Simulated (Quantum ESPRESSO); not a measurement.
**Collinear magnetic orders of MnO (Manganosite) with Quantum ESPRESSO**

Aim: find out which collinear order of MnO (Manganosite) costs least.

Main program and level: Quantum ESPRESSO 7.5; PBE; plane waves with GBRV 1.5 PBE potentials, no spin-orbit coupling.

## 1. The starting structure

Symmetry: Fm-3m, No. 225, cubic system. The conventional cell has a = 4.446 Å, b = 4.446 Å, c = 4.446 Å, α = 90.00°, β = 90.00°, γ = 90.00°. Nearest to Mn lie 6 O at 2.22 Å. Nearest to O lie 6 Mn at 2.22 Å. Farther neighbours and most contacts between anions are not listed.

The cell comes from the Crystallography Open Database.

## 2. Run 1, typed as ferro +

The signs are those of the starting moments on the seeded atoms, the atoms that are given a moment.

The input, pw.in:

```
&CONTROL
  calculation = 'scf'
  prefix = 'pwscf'
  outdir = './tmp'
  pseudo_dir = './pseudo'
  disk_io = 'nowf'
/
&SYSTEM
  ibrav = 0
  nat = 2
  ntyp = 2
  ecutwfc = 40
  ecutrho = 280
  nbnd = 19
  occupations = 'smearing'
  smearing = 'fd'
  degauss = 0.00367493
  nspin = 2
  starting_magnetization(1) = 0.3
  starting_magnetization(2) = 0
/
&ELECTRONS
  conv_thr = 4d-09
  electron_maxstep = 150
  mixing_beta = 0.3
/
ATOMIC_SPECIES
Mn     54.9380 mn_pbe_v1.5.uspp.F.UPF
O      15.9990 o_pbe_v1.2.uspp.F.UPF
CELL_PARAMETERS bohr
   0.0000000000    4.2008611750    4.2008611750
   4.2008611750    0.0000000000    4.2008611750
   4.2008611750    4.2008611750    0.0000000000
ATOMIC_POSITIONS crystal
Mn      0.0000000000    0.0000000000    0.0000000000
O       0.5000000000    0.5000000000    0.5000000000
K_POINTS automatic
8 8 8 0 0 0
```

On the command line:

```console
$ OMP_NUM_THREADS=1 mpirun -n 2 pw.x -nk 2 -in pw.in > pw.out
```

Output:

```text
Program PWSCF v.7.5 starts

     Message from routine setup:
     using ibrav=0 with symmetry is DISCOURAGED, use correct ibrav instead

     K-points division:     npool     =       2
     Subspace diagonalization in iterative solution of the eigenvalue problem:

     G-vector sticks info
     --------------------
     sticks:   dense  smooth     PW     G-vecs:    dense   smooth      PW
     Sum         673     379    121                11791     5029     941

     Using Slab Decomposition

     bravais-lattice index     =            0
     lattice parameter (alat)  =       5.9409  a.u.
     unit-cell volume          =     148.2672 (a.u.)^3
     number of atoms/cell      =            2
     number of atomic types    =            2
     number of electrons       =        21.00
     number of Kohn-Sham states=           19
     kinetic-energy cutoff     =      40.0000  Ry
     charge density cutoff     =     280.0000  Ry
     scf convergence threshold =      4.0E-09
     mixing beta               =       0.3000
     number of iterations used =            8  plain     mixing
     Exchange-correlation= SLA  PW   PBE  PBE
                           (   1   4   3   4   0   0   0)

     celldm(1)=   5.940915  celldm(2)=   0.000000  celldm(3)=   0.000000
     celldm(4)=   0.000000  celldm(5)=   0.000000  celldm(6)=   0.000000

     crystal axes: (cart. coord. in units of alat)
               a(1) = (   0.000000   0.707107   0.707107 )
               a(2) = (   0.707107   0.000000   0.707107 )
               a(3) = (   0.707107   0.707107   0.000000 )

     reciprocal axes: (cart. coord. in units 2 pi/alat)
               b(1) = ( -0.707107  0.707107  0.707107 )
               b(2) = (  0.707107 -0.707107  0.707107 )
               b(3) = (  0.707107  0.707107 -0.707107 )

     PseudoPot. # 1 for Mn read from file:
     mn_pbe_v1.5.uspp.F.UPF
     Pseudo is Ultrasoft + core correction, Zval = 15.0
     Generated by new atomic code, or converted to UPF format
     Using radial grid of  859 points,  6 beta functions with:
                l(1) =   0
                l(2) =   0
                l(3) =   1
                l(4) =   1
                l(5) =   2
                l(6) =   2
     Q(r) pseudized with  8 coefficients,  rinner =    0.950   0.950   0.950
                                                       0.950   0.950

     PseudoPot. # 2 for O  read from file:
     o_pbe_v1.2.uspp.F.UPF
     Pseudo is Ultrasoft + core correction, Zval =  6.0
     Generated by new atomic code, or converted to UPF format
     Using radial grid of  737 points,  5 beta functions with:
                l(1) =   0
                l(2) =   0
                l(3) =   1
                l(4) =   1
                l(5) =   2
     Q(r) pseudized with  8 coefficients,  rinner =    0.900   0.900   0.900
                                                       0.900   0.900

     atomic species   valence    mass     pseudopotential
     Mn               15.00    54.93800     Mn( 1.00)
     O                 6.00    15.99900     O ( 1.00)

     Starting magnetic structure
     atomic species   magnetization
     Mn              0.300
     O               0.000

     48 Sym. Ops., with inversion, found

   Cartesian axes

     site n.     atom                  positions (alat units)
         1        Mn     tau(   1) = (   0.0000000   0.0000000   0.0000000  )
         2        O      tau(   2) = (   0.7071068   0.7071068   0.7071068  )

     number of k points=    29  Fermi-Dirac smearing, width (Ry)=  0.0037
                       cart. coord. in units 2pi/alat
        k(    1) = (   0.0000000   0.0000000   0.0000000), wk =   0.0019531
        k(    2) = (   0.0883883   0.0883883  -0.0883883), wk =   0.0156250
        k(    3) = (   0.1767767   0.1767767  -0.1767767), wk =   0.0156250
        k(    4) = (   0.2651650   0.2651650  -0.2651650), wk =   0.0156250
        k(    5) = (  -0.3535534  -0.3535534   0.3535534), wk =   0.0078125
        [... 24 further k-points ...]

     Dense  grid:    11791 G-vectors     FFT dimensions: (  32,  32,  32)

     Smooth grid:     5029 G-vectors     FFT dimensions: (  24,  24,  24)

     Check: negative core charge=   -0.000052
     Generating pointlists ...
     new r_m :   0.2917 (alat units)  1.7329 (a.u.) for type    1
     new r_m :   0.2917 (alat units)  1.7329 (a.u.) for type    2

     Initial potential from superposition of free atoms

     starting charge      20.4999, renormalised to      21.0000
     Starting wfcs are   17 randomized atomic wfcs +    2 random wfcs

     Self-consistent Calculation

     iteration #  1     ecut=    40.00 Ry     beta= 0.30
     Davidson diagonalization with overlap
     ethr =  1.00E-02,  avg # of iterations =  4.9

     total energy              =    -243.35691054 Ry
     estimated scf accuracy    <       0.73107493 Ry

     total magnetization       =     4.54 Bohr mag/cell
     absolute magnetization    =     4.54 Bohr mag/cell

     iteration #  2     ecut=    40.00 Ry     beta= 0.30
     Davidson diagonalization with overlap
     ethr =  3.48E-03,  avg # of iterations =  1.5

     total energy              =    -243.52599782 Ry
     estimated scf accuracy    <       0.06394316 Ry

     total magnetization       =     4.62 Bohr mag/cell
     absolute magnetization    =     4.62 Bohr mag/cell

     iteration #  3     ecut=    40.00 Ry     beta= 0.30
     Davidson diagonalization with overlap
     ethr =  3.04E-04,  avg # of iterations =  1.7

     total energy              =    -243.53852324 Ry
     estimated scf accuracy    <       0.01115016 Ry

     total magnetization       =     4.70 Bohr mag/cell
     absolute magnetization    =     4.70 Bohr mag/cell

     [... further iterations left out ...]

     iteration #  8     ecut=    40.00 Ry     beta= 0.30
     Davidson diagonalization with overlap
     ethr =  2.38E-08,  avg # of iterations =  2.0

     negative rho (up, down):  0.000E+00 4.971E-04

     total energy              =    -243.54151586 Ry
     estimated scf accuracy    <       0.00000014 Ry

     total magnetization       =     4.80 Bohr mag/cell
     absolute magnetization    =     4.80 Bohr mag/cell

     iteration #  9     ecut=    40.00 Ry     beta= 0.30
     Davidson diagonalization with overlap
     ethr =  6.89E-10,  avg # of iterations =  2.0

     negative rho (up, down):  0.000E+00 4.972E-04

     total energy              =    -243.54151609 Ry
     estimated scf accuracy    <       0.00000002 Ry

     total magnetization       =     4.80 Bohr mag/cell
     absolute magnetization    =     4.80 Bohr mag/cell

     iteration # 10     ecut=    40.00 Ry     beta= 0.30
     Davidson diagonalization with overlap
     ethr =  1.07E-10,  avg # of iterations =  2.0

     negative rho (up, down):  0.000E+00 4.970E-04

     total energy              =    -243.54151615 Ry
     estimated scf accuracy    <          6.2E-09 Ry

     total magnetization       =     4.80 Bohr mag/cell
     absolute magnetization    =     4.80 Bohr mag/cell

     iteration # 11     ecut=    40.00 Ry     beta= 0.30
     Davidson diagonalization with overlap
     ethr =  2.96E-11,  avg # of iterations =  1.9

     negative rho (up, down):  0.000E+00 4.968E-04

     Magnetic moment per site  (integrated on atomic sphere of radius R)
     atom   1 (R=0.292)  charge= 12.6018  magn=  4.0723
     atom   2 (R=0.292)  charge=  5.9397  magn=  0.2375

     End of self-consistent calculation

     [... lines left out ...]
     the Fermi energy is    13.3152 ev

!    total energy              =    -243.54151619 Ry
     estimated scf accuracy    <          3.2E-10 Ry
     smearing contrib. (-TS)   =      -0.00048525 Ry
     internal energy E=F+TS    =    -243.54103094 Ry

     The total energy is F=E-TS. E is the sum of the following terms:
     one-electron contribution =    -109.44678289 Ry
     hartree contribution      =      65.80776441 Ry
     xc contribution           =     -34.12636997 Ry
     ewald contribution        =    -165.77564249 Ry

     total magnetization       =     4.80 Bohr mag/cell
     absolute magnetization    =     4.80 Bohr mag/cell

     convergence has been achieved in  11 iterations

=------------------------------------------------------------------------------=
   JOB DONE.
=------------------------------------------------------------------------------=
```

The job ended after 3.5 s (2 MPI ranks of AMD EPYC 9R45 (Zen 5), shared host; peak memory 0.16 GiB).

Spin moment in the atom's sphere by atom:

| atom | spin moment in the atom's sphere (μB) |
| --- | --- |
| Mn1 | 4.07 |
| O2 | 0.24 |

Read from the output:

```
smearing term TS       : 0.006602 eV
magnetization          : 4.8 μB
absolute magnetization : 4.8 μB
final state            : ferromagnetic
```

Spin density in the ac plane of the conventional cell at fractional y = 0.000, with atoms of Mn and O within 0.2 Å of it.

Values in e/Å³, 14 rows by 14 columns, each cell a mean:
```
5.7 2.7 0.6 0.1 0.0 0.1 0.3 0.4 0.2 0.0 0.0 0.2 1.3 4.5
1.6 0.8 0.3 0.1 0.0 0.0 0.1 0.1 0.0 0.0 0.0 0.1 0.5 1.3
0.3 0.2 0.1 0.0 0.0 0.0 0.0 0.0 0.0 0.0 0.0 0.1 0.1 0.2
0.0 0.0 0.0 0.0 0.0 0.1 0.1 0.1 0.1 0.0 0.0 0.0 0.0 0.0
0.0 0.0 0.0 0.0 0.1 0.3 0.6 0.7 0.4 0.2 0.0 0.0 0.0 0.0
0.2 0.1 0.0 0.0 0.2 0.8 2.7 3.5 1.6 0.4 0.1 0.0 0.0 0.2
0.5 0.2 0.0 0.0 0.3 1.6 5.7 6.7 3.5 0.7 0.1 0.0 0.1 0.4
0.4 0.2 0.0 0.0 0.2 1.3 4.5 5.7 2.7 0.6 0.1 0.0 0.1 0.3
0.1 0.0 0.0 0.0 0.1 0.5 1.3 1.6 0.8 0.3 0.1 0.0 0.0 0.1
0.0 0.0 0.0 0.0 0.1 0.1 0.2 0.3 0.2 0.1 0.0 0.0 0.0 0.0
0.1 0.1 0.0 0.0 0.0 0.0 0.0 0.0 0.0 0.0 0.0 0.0 0.1 0.1
0.7 0.4 0.2 0.0 0.0 0.0 0.0 0.0 0.0 0.0 0.0 0.1 0.3 0.6
3.5 1.6 0.4 0.1 0.0 0.0 0.2 0.2 0.1 0.0 0.0 0.2 0.8 2.7
6.7 3.5 0.7 0.1 0.0 0.1 0.4 0.5 0.2 0.0 0.0 0.3 1.6 5.7
```
Columns run along a (4.4 Å), rows up along c (4.4 Å), edges of the conventional cell, whose origin can differ from the input's. Atoms in or near the plane, at fractional coordinates: Mn at (0.00, 0.00), Mn at (0.50, 0.50), O at (0.50, 0.00), O at (0.00, 0.50).

Valence density in the ac plane of the conventional cell at fractional y = 0.000, with atoms of Mn and O within 0.2 Å of it. It is the smooth field of the valence electrons, not physical close to the nuclei.

Ten even steps from '_' (0 e/Å³) to '@' (17 e/Å³), each cell a mean:
```
@@++______..::--..______::%%
--..________....__________::
____________________________
____________________________
____________________________
::..______..++##--________..
--::______--@@%%##______..--
--..______::%%@@++______..::
..__________::--..________..
____________________________
____________________________
____________________________
##--________..::..______..++
%%##______..----::______--@@
```
Columns run along a (4.4 Å), rows up along c (4.4 Å), edges of the conventional cell, whose origin can differ from the input's. Atoms in or near the plane, at fractional coordinates: Mn at (0.00, 0.00), Mn at (0.50, 0.50), O at (0.50, 0.00), O at (0.00, 0.50).

(Part 1 of 3 ends here.)

[Logs and program files are shortened in this print: banners, set-up blocks, solver, clock and traceback lines can be left out without a mark of their own.]

[Logs are printed without paths, hosts, clocks, repeated set-up lines and the standing remarks that a program may print on its own settings, such as how far it seeks lower states.]

[Hosts, paths, dates, database ids (printed as entryN), source tags and the programs' standing remarks are cut or masked in the printed files.]

[Where a cell is said to come from a database of computed structures, the database is the Materials Project.]
